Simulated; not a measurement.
# Calculated records

```xyz
10
Lattice="3.412 0.000 0.000 -1.706 2.955 0.000 0.000 0.000 31.653" Properties=species:S:1:pos:R:3 subject="Simulated STM of Sc2CCl2 MXene, 2 layers, AA" method="plane-wave DFT, PBE-D3(BJ), built-in PAW; Tersoff-Hamann images (and 3 further levels or steps)" program="unnamed code" settings_of_one_run="cutoff 420 eV, 24×24×1 k-mesh, Fermi-Dirac occupations, smearing width 0.05 eV, surface Sc2CCl2 MXene, 2 layers, AA, biases (-1, -1.5, -2.5, 1, 1.5, 2.5) V, heights (2.5, 4) Å" cost="6 runs, 3.2 min in all on 4 threads of Arm Neoverse V2, shared host (the runs of this entry)" notes="The program’s warnings: xc potential rough in thin density. The MXene’s terminations sit over the metal atoms of its far layer; the site over carbon or nitrogen, which some compounds prefer, was not run." filled_states_sample_bias_minus_1_v_setpoint_the_mean_density_at_2p5_a="corrugation 0.18 Å, highest over Cl" filled_states_sample_bias_minus_1_v_setpoint_the_mean_density_at_4_a="corrugation 0.030 Å, highest over Cl" filled_states_sample_bias_minus_1p5_v_setpoint_the_mean_density_at_2p5_a="corrugation 0.49 Å, highest over Cl" filled_states_sample_bias_minus_1p5_v_setpoint_the_mean_density_at_4_a="corrugation 0.12 Å, highest over Cl" filled_states_sample_bias_minus_2p5_v_setpoint_the_mean_density_at_2p5_a="corrugation 0.60 Å, highest over Cl" filled_states_sample_bias_minus_2p5_v_setpoint_the_mean_density_at_4_a="corrugation 0.17 Å, highest over Cl" empty_states_sample_bias_plus_1_v_setpoint_the_mean_density_at_2p5_a="corrugation 0.66 Å, highest over Cl" empty_states_sample_bias_plus_1_v_setpoint_the_mean_density_at_4_a="corrugation 0.34 Å, highest over Cl" empty_states_sample_bias_plus_1p5_v_setpoint_the_mean_density_at_2p5_a="corrugation 0.61 Å, highest over Cl" empty_states_sample_bias_plus_1p5_v_setpoint_the_mean_density_at_4_a="corrugation 0.22 Å, highest over Cl" empty_states_sample_bias_plus_2p5_v_setpoint_the_mean_density_at_2p5_a="corrugation 0.55 Å, highest over Cl" empty_states_sample_bias_plus_2p5_v_setpoint_the_mean_density_at_4_a="corrugation 0.12 Å, highest over Cl"
Cl    0.000    1.970    8.500
Sc    1.706    0.985   10.170
C     0.000    0.000   11.396
Sc    0.000    1.970   12.622
Cl    1.706    0.985   14.286
Cl    0.000    1.970   17.367
Sc    1.706    0.985   19.032
C     0.000    0.000   20.257
Sc    0.000    1.970   21.483
Cl    1.706    0.985   23.153
```

[Logs are printed without paths, hosts, clocks, repeated set-up lines and the standing remarks that a program may print on its own settings, such as how far it seeks lower states.]

[Hosts, paths, dates, database ids (printed as entryN), source tags and the programs' standing remarks are cut or masked in the printed files.]
